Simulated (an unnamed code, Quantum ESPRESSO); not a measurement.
# Ballistic transmission: C2 chain between two Ti chains, part 2 of 4

Wanted: the transmission near the Fermi level and the conductance of this junction: C2 chain between two Ti chains.

Quantum ESPRESSO 7.5; plane-wave DFT, PBEsol, GBRV ultrasoft pseudopotentials; cross-check by the unnamed code with PAW datasets.

So far. Step 2 (Ground state): The run needed 91 iterations to bring the estimated error under 1e-07 Ry; the largest force on any atom, held or free, is 6.39 eV/Å.

### Step 3. Transmission with pwcond.x

Level of this step: transmission by pwcond, lead and junction from one cell; plane-wave DFT, PBEsol, GBRV ultrasoft pseudopotentials (Quantum ESPRESSO).

prefixt takes both regions from one run: the lead from 0 to bdl, the scattering region from bdl to bds (units of alat). ikind = 1 puts the same lead on both sides. The program's T_tot counts both spins in a run without spin; the tables below give T per spin.

cond.in

```
&inputcond
  outdir = './out'
  prefixt = 'scf'
  tran_file = 'cond.dat'
  bdl = 0.6133333333
  bds = 4.6037600000
  ikind = 1
  ewind = 4.0
  epsproj = 1e-05
  nz1 = 7
  energy0 = 2.0
  denergy = -0.1
/
1
  0.00000000 0.00000000 1.00000000
41
```

Launch:

```sh
OMP_NUM_THREADS=1 mpirun -n 4 pwcond.x -in cond.in > cond.out
```

The program printed:

```text
[banner, memory and clock lines left out]
Program PWCOND v.7.5 starts

          URL

     ./out/scf.save/

     IMPORTANT: XC functional enforced from input :
     Exchange-correlation= PBESOL
                           (   1   4  10   8   0   0   0)
     Any further DFT definition will be discarded
     Please, verify this is what you really want

     Check: negative core charge=   -0.000006

     negative rho (up, down):  1.477E-02 0.000E+00
     Reading collected, re-writing distributed wavefunctions

===== INPUT FILE containing all the regions =====

     GEOMETRY:

     lattice parameter (alat)  =      14.1729  a.u.
     the volume                =   13106.6912 (a.u.)^3
     the cross section         =     200.8724 (a.u.)^2
     l of the unit cell        =       4.6038 (alat)
     number of atoms/cell      =           16
     number of atomic types    =            2

     crystal axes: (cart. coord. in units of alat)
               a(1) = (  1.0000  0.0000  0.0000 )
               a(2) = (  0.0000  1.0000  0.0000 )
               a(3) = (  0.0000  0.0000  4.6038 )

   Cartesian axes

     site n.     atom                  positions (alat units)
          1        Ti     tau(  1)=(  0.5000  0.5000  4.6038  )
          2        Ti     tau(  2)=(  0.5000  0.5000  0.3067  )
          3        Ti     tau(  3)=(  0.5000  0.5000  0.6133  )
          4        Ti     tau(  4)=(  0.5000  0.5000  0.9200  )
          5        Ti     tau(  5)=(  0.5000  0.5000  1.2267  )
          6        Ti     tau(  6)=(  0.5000  0.5000  1.5333  )
          7        Ti     tau(  7)=(  0.5000  0.5000  1.8400  )
          8        C      tau(  8)=(  0.5000  0.5000  2.0665  )
          9        C      tau(  9)=(  0.5000  0.5000  2.2305  )
         10        Ti     tau( 10)=(  0.5000  0.5000  2.4571  )
         11        Ti     tau( 11)=(  0.5000  0.5000  2.7638  )
         12        Ti     tau( 12)=(  0.5000  0.5000  3.0704  )
         13        Ti     tau( 13)=(  0.5000  0.5000  3.3771  )
         14        Ti     tau( 14)=(  0.5000  0.5000  3.6838  )
         15        Ti     tau( 15)=(  0.5000  0.5000  3.9904  )
         16        Ti     tau( 16)=(  0.5000  0.5000  4.2971  )

     nr1s                      =           54
     nr2s                      =           54
     nr3s                      =          243
     nr1sx                     =           54
     nr2sx                     =           54
     nr3sx                     =          243
     nr1                       =           60
     nr2                       =           60
     nr3                       =          288
     nr1x                      =           60
     nr2x                      =           60
     nr3x                      =          288

 _______________________________
  Radii of nonlocal spheres:

     type       ibeta     ang. mom.          radius (alat units)
       Ti         1         0                    0.1291
       Ti         2         0                    0.1291
       Ti         3         1                    0.1291
       Ti         4         1                    0.1291
       Ti         5         2                    0.1291
       Ti         6         2                    0.1291
       C          1         0                    0.0930
       C          2         0                    0.0930
       C          3         1                    0.0930
       C          4         1                    0.0930
----- General information -----

--- T calc. with identical leads (ikind=1) ---

     nrx                       =           54
     nry                       =           54
     nz1                       =            7

     energy0               =         2.0E+00
     denergy               =        -1.0E-01
     nenergy               =         41
     ecut2d                =         3.4E+01
     ewind                 =         4.0E+00
     epsproj               =         1.0E-05

     number of k_|| points=    1
                       cryst. coord.
        k(    1) = (   0.0000000   0.0000000), wk =   1.0000000
----- Information about left/right lead -----

     nocros                   =           18
     noins                    =           18
     norb                     =           54
     norbf                    =          250
     nrz                      =           32

      iorb      type   ibeta   ang. mom.   m       position (alat)
        1        1       1        0        1   taunew(   1)=(  0.5000  0.5000  0.0000)
        2        1       2        0        1   taunew(   2)=(  0.5000  0.5000  0.0000)
        3        1       3        1        1   taunew(   3)=(  0.5000  0.5000  0.0000)
        4        1       3        1        2   taunew(   4)=(  0.5000  0.5000  0.0000)
        5        1       3        1        3   taunew(   5)=(  0.5000  0.5000  0.0000)
        6        1       4        1        1   taunew(   6)=(  0.5000  0.5000  0.0000)
        7        1       4        1        2   taunew(   7)=(  0.5000  0.5000  0.0000)
        8        1       4        1        3   taunew(   8)=(  0.5000  0.5000  0.0000)
        9        1       5        2        1   taunew(   9)=(  0.5000  0.5000  0.0000)
       10        1       5        2        2   taunew(  10)=(  0.5000  0.5000  0.0000)
       11        1       5        2        3   taunew(  11)=(  0.5000  0.5000  0.0000)
       12        1       5        2        4   taunew(  12)=(  0.5000  0.5000  0.0000)
       13        1       5        2        5   taunew(  13)=(  0.5000  0.5000  0.0000)
       14        1       6        2        1   taunew(  14)=(  0.5000  0.5000  0.0000)
       15        1       6        2        2   taunew(  15)=(  0.5000  0.5000  0.0000)
       16        1       6        2        3   taunew(  16)=(  0.5000  0.5000  0.0000)
       17        1       6        2        4   taunew(  17)=(  0.5000  0.5000  0.0000)
       18        1       6        2        5   taunew(  18)=(  0.5000  0.5000  0.0000)
       19        1       1        0        1   taunew(  19)=(  0.5000  0.5000  0.3067)
       20        1       2        0        1   taunew(  20)=(  0.5000  0.5000  0.3067)
       21        1       3        1        1   taunew(  21)=(  0.5000  0.5000  0.3067)
       22        1       3        1        2   taunew(  22)=(  0.5000  0.5000  0.3067)
       23        1       3        1        3   taunew(  23)=(  0.5000  0.5000  0.3067)
       24        1       4        1        1   taunew(  24)=(  0.5000  0.5000  0.3067)
       25        1       4        1        2   taunew(  25)=(  0.5000  0.5000  0.3067)
       26        1       4        1        3   taunew(  26)=(  0.5000  0.5000  0.3067)
       27        1       5        2        1   taunew(  27)=(  0.5000  0.5000  0.3067)
[...]
227        1       5        2        5   taunew( 227)=(  0.5000  0.5000  3.6838)
      228        1       6        2        1   taunew( 228)=(  0.5000  0.5000  3.6838)
      229        1       6        2        2   taunew( 229)=(  0.5000  0.5000  3.6838)
      230        1       6        2        3   taunew( 230)=(  0.5000  0.5000  3.6838)
      231        1       6        2        4   taunew( 231)=(  0.5000  0.5000  3.6838)
      232        1       6        2        5   taunew( 232)=(  0.5000  0.5000  3.6838)
      233        1       1        0        1   taunew( 233)=(  0.5000  0.5000  3.9904)
      234        1       2        0        1   taunew( 234)=(  0.5000  0.5000  3.9904)
      235        1       3        1        1   taunew( 235)=(  0.5000  0.5000  3.9904)
      236        1       3        1        2   taunew( 236)=(  0.5000  0.5000  3.9904)
      237        1       3        1        3   taunew( 237)=(  0.5000  0.5000  3.9904)
      238        1       4        1        1   taunew( 238)=(  0.5000  0.5000  3.9904)
      239        1       4        1        2   taunew( 239)=(  0.5000  0.5000  3.9904)
      240        1       4        1        3   taunew( 240)=(  0.5000  0.5000  3.9904)
      241        1       5        2        1   taunew( 241)=(  0.5000  0.5000  3.9904)
      242        1       5        2        2   taunew( 242)=(  0.5000  0.5000  3.9904)
      243        1       5        2        3   taunew( 243)=(  0.5000  0.5000  3.9904)
      244        1       5        2        4   taunew( 244)=(  0.5000  0.5000  3.9904)
      245        1       5        2        5   taunew( 245)=(  0.5000  0.5000  3.9904)
      246        1       6        2        1   taunew( 246)=(  0.5000  0.5000  3.9904)
      247        1       6        2        2   taunew( 247)=(  0.5000  0.5000  3.9904)
      248        1       6        2        3   taunew( 248)=(  0.5000  0.5000  3.9904)
      249        1       6        2        4   taunew( 249)=(  0.5000  0.5000  3.9904)
      250        1       6        2        5   taunew( 250)=(  0.5000  0.5000  3.9904)
 ngper, shell number =          545          70
 ngper, n2d =          545         179
---  E-Ef =    2.0000000  k =    0.0000000   0.0000000
---  ie =          1  ik =          1
 Nchannels of the left tip =            2
 Right moving states:
   k1(2pi/a)   k2(2pi/a)   E-Ef (eV)
  -0.1971506  -0.0000078   2.0000000
  -0.4378318   0.0000394   2.0000000
 Left moving states:
   k1(2pi/a)   k2(2pi/a)   E-Ef (eV)
   0.1971506  -0.0000078   2.0000000
   0.4378318   0.0000394   2.0000000

 to transmit
 Band j to band i transmissions and reflections:
    j         i     |T_ij|^2    |R_ij|^2

    1 -->     1     0.03146     0.62763
    1 -->     2     0.00513     0.33578
   Total T_j, R_j =    0.03659  0.96341

    2 -->     1     0.00482     0.33578
    2 -->     2     0.04613     0.61326
   Total T_j, R_j =    0.05095  0.94905

E-Ef(ev), T(x2 spins) =    2.0000000   0.1750910
---  E-Ef =    1.9000000  k =    0.0000000   0.0000000
---  ie =          2  ik =          1
 Nchannels of the left tip =            2
 Right moving states:
   k1(2pi/a)   k2(2pi/a)   E-Ef (eV)
  -0.2110128  -0.0000073   1.9000000
  -0.4480364   0.0000389   1.9000000
 Left moving states:
   k1(2pi/a)   k2(2pi/a)   E-Ef (eV)
   0.2110128  -0.0000073   1.9000000
   0.4480364   0.0000389   1.9000000

 to transmit
 Band j to band i transmissions and reflections:
    j         i     |T_ij|^2    |R_ij|^2

    1 -->     1     0.03230     0.62326
    1 -->     2     0.00516     0.33928
   Total T_j, R_j =    0.03747  0.96253

    2 -->     1     0.00524     0.33928
    2 -->     2     0.04949     0.60599
   Total T_j, R_j =    0.05473  0.94527

E-Ef(ev), T(x2 spins) =    1.9000000   0.1844056
---  E-Ef =    1.8000000  k =    0.0000000   0.0000000
---  ie =          3  ik =          1
 Nchannels of the left tip =            2
 Right moving states:
   k1(2pi/a)   k2(2pi/a)   E-Ef (eV)
  -0.2246061  -0.0000069   1.8000000
  -0.4582603   0.0000384   1.8000000
 Left moving states:
   k1(2pi/a)   k2(2pi/a)   E-Ef (eV)
   0.2246061  -0.0000069   1.8000000
   0.4582603   0.0000384   1.8000000

 to transmit
 Band j to band i transmissions and reflections:
    j         i     |T_ij|^2    |R_ij|^2

    1 -->     1     0.03304     0.61820
    1 -->     2     0.00518     0.34359
   Total T_j, R_j =    0.03821  0.96179

    2 -->     1     0.00577     0.34359
    2 -->     2     0.05322     0.59742
   Total T_j, R_j =    0.05899  0.94101

E-Ef(ev), T(x2 spins) =    1.8000000   0.1944055
[... further energies and points left out ...]
---  E-Ef =   -1.8000000  k =    0.0000000   0.0000000
---  ie =         39  ik =          1
 Nchannels of the left tip =            1
 Right moving states:
   k1(2pi/a)   k2(2pi/a)   E-Ef (eV)
   0.2607875   0.0000201  -1.8000000
 Left moving states:
   k1(2pi/a)   k2(2pi/a)   E-Ef (eV)
  -0.2607875   0.0000201  -1.8000000

 to transmit
 Band j to band i transmissions and reflections:
    j         i     |T_ij|^2    |R_ij|^2

    1 -->     1     0.02814     0.97186
   Total T_j, R_j =    0.02814  0.97186

E-Ef(ev), T(x2 spins) =   -1.8000000   0.0562768
---  E-Ef =   -1.9000000  k =    0.0000000   0.0000000
---  ie =         40  ik =          1
 Nchannels of the left tip =            1
 Right moving states:
   k1(2pi/a)   k2(2pi/a)   E-Ef (eV)
   0.2421754   0.0000210  -1.9000000
 Left moving states:
   k1(2pi/a)   k2(2pi/a)   E-Ef (eV)
  -0.2421754   0.0000210  -1.9000000

 to transmit
 Band j to band i transmissions and reflections:
    j         i     |T_ij|^2    |R_ij|^2

    1 -->     1     0.02839     0.97161
   Total T_j, R_j =    0.02839  0.97161

E-Ef(ev), T(x2 spins) =   -1.9000000   0.0567721
---  E-Ef =   -2.0000000  k =    0.0000000   0.0000000
---  ie =         41  ik =          1
 Nchannels of the left tip =            1
 Right moving states:
   k1(2pi/a)   k2(2pi/a)   E-Ef (eV)
   0.2225917   0.0000218  -2.0000000
 Left moving states:
   k1(2pi/a)   k2(2pi/a)   E-Ef (eV)
  -0.2225917   0.0000218  -2.0000000

 to transmit
 Band j to band i transmissions and reflections:
    j         i     |T_ij|^2    |R_ij|^2

    1 -->     1     0.02774     0.97226
   Total T_j, R_j =    0.02774  0.97226

E-Ef(ev), T(x2 spins) =   -2.0000000   0.0554729
   T_tot     2.00000      0.17509E+00
   T_tot     1.90000      0.18441E+00
   T_tot     1.80000      0.19441E+00
   T_tot     1.70000      0.20430E+00
   T_tot     1.60000      0.21335E+00
   T_tot     1.50000      0.22376E+00
   T_tot     1.40000      0.21078E-01
   T_tot     1.30000      0.18697E+00
   T_tot     1.20000      0.19168E+00
   T_tot     1.10000      0.24794E+01
   T_tot     1.00000      0.31210E+01
   T_tot     0.90000      0.35069E+01
   T_tot     0.80000      0.37814E+01
   T_tot     0.70000      0.39165E+01
   T_tot     0.60000      0.39532E+01
   T_tot     0.50000      0.39071E+01
   T_tot     0.40000      0.38501E+01
   T_tot     0.30000      0.38078E+01
   T_tot     0.20000      0.37320E+01
   T_tot     0.10000      0.40172E+01
   T_tot    -0.00000      0.40363E+01
   T_tot    -0.10000      0.40728E+01
   T_tot    -0.20000      0.40399E+01
   T_tot    -0.30000      0.39118E+01
   T_tot    -0.40000      0.37760E+01
   T_tot    -0.50000      0.37374E+01
   T_tot    -0.60000      0.38279E+01
   T_tot    -0.70000      0.39710E+01
   T_tot    -0.80000      0.40456E+01
   T_tot    -0.90000      0.40404E+01
   T_tot    -1.00000      0.40265E+01
   T_tot    -1.10000      0.39964E+01
   T_tot    -1.20000      0.40062E+01
   T_tot    -1.30000      0.40154E+01
   T_tot    -1.40000      0.30181E-01
   T_tot    -1.50000      0.40457E-01
   T_tot    -1.60000      0.48448E-01
   T_tot    -1.70000      0.53660E-01
   T_tot    -1.80000      0.56277E-01
   T_tot    -1.90000      0.56772E-01
   T_tot    -2.00000      0.55473E-01

Note: The following floating-point exceptions are signalling: IEEE_UNDERFLOW_FLAG
Note: The following floating-point exceptions are signalling: IEEE_UNDERFLOW_FLAG
Note: The following floating-point exceptions are signalling: IEEE_UNDERFLOW_FLAG
Note: The following floating-point exceptions are signalling: IEEE_UNDERFLOW_FLAG
```

Numbers from this step:

| Item | Value |
| --- | --- |
| lead channels at the Fermi level, one spin | 6 |
| transmission at the Fermi level, one spin | 2.018 |
| conductance | 2.018 G₀ |

Per spin. Table of open channels by energy, zero at the Fermi level:

| energy (eV) | open channels |
| --- | --- |
| -2.00 | 1 |
| -1.80 | 1 |
| -1.60 | 1 |
| -1.40 | 1 |
| -1.20 | 3 |
| -1.00 | 4 |
| -0.90 | 4 |
| -0.70 | 4 |
| -0.50 | 4 |
| -0.30 | 4 |
| -0.10 | 4 |
| 0.00 | 6 |
| 0.10 | 6 |
| 0.30 | 6 |
| 0.50 | 6 |
| 0.70 | 5 |
| 0.90 | 6 |
| 1.00 | 6 |
| 1.20 | 4 |
| 1.40 | 3 |
| 1.60 | 2 |
| 1.80 | 2 |
| 2.00 | 2 |

Per spin. Table of transmission by energy, zero at the Fermi level:

| energy (eV) | transmission |
| --- | --- |
| -2.00 | 0.0277 |
| -1.90 | 0.0284 |
| -1.80 | 0.0281 |
| -1.70 | 0.0268 |
| -1.60 | 0.0242 |
| -1.50 | 0.0202 |
| -1.40 | 0.0151 |
| -1.20 | 2.00 |
| -1.10 | 2.00 |
| -1.00 | 2.01 |
| -0.90 | 2.02 |
| -0.80 | 2.02 |
| -0.70 | 1.99 |
| -0.60 | 1.91 |
| -0.50 | 1.87 |
| -0.40 | 1.89 |
| -0.30 | 1.96 |
| -0.20 | 2.02 |
| -0.10 | 2.04 |
| 0.00 | 2.02 |
| 0.10 | 2.01 |
| 0.20 | 1.87 |
| 0.30 | 1.90 |
| 0.40 | 1.93 |
| 0.50 | 1.95 |
| 0.60 | 1.98 |
| 0.70 | 1.96 |
| 0.80 | 1.89 |
| 0.90 | 1.75 |
| 1.00 | 1.56 |
| 1.10 | 1.24 |
| 1.20 | 0.0958 |
| 1.40 | 0.0105 |
| 1.50 | 0.112 |
| 1.60 | 0.107 |
| 1.70 | 0.102 |
| 1.80 | 0.0972 |
| 1.90 | 0.0922 |
| 2.00 | 0.0875 |

The run is unpolarised; a magnetic state was not tried, may lie lower and would change T.

At no point does T exceed the number of channels. That doesn't clear the run: at some energies its lead has fewer channels than the second code's.

(Part 2 of 4 ends here.)

[Logs are printed without paths, hosts, clocks, repeated set-up lines and the standing remarks that a program may print on its own settings, such as how far it seeks lower states.]

[Hosts, paths, dates, database ids (printed as entryN), source tags and the programs' standing remarks are cut or masked in the printed files.]

[Maps of the electrostatic potential energy from the unnamed code leave out the sawtooth potential of an applied field or a dipole correction, so their vacuum need not be flat; planar profiles and work functions include it.]
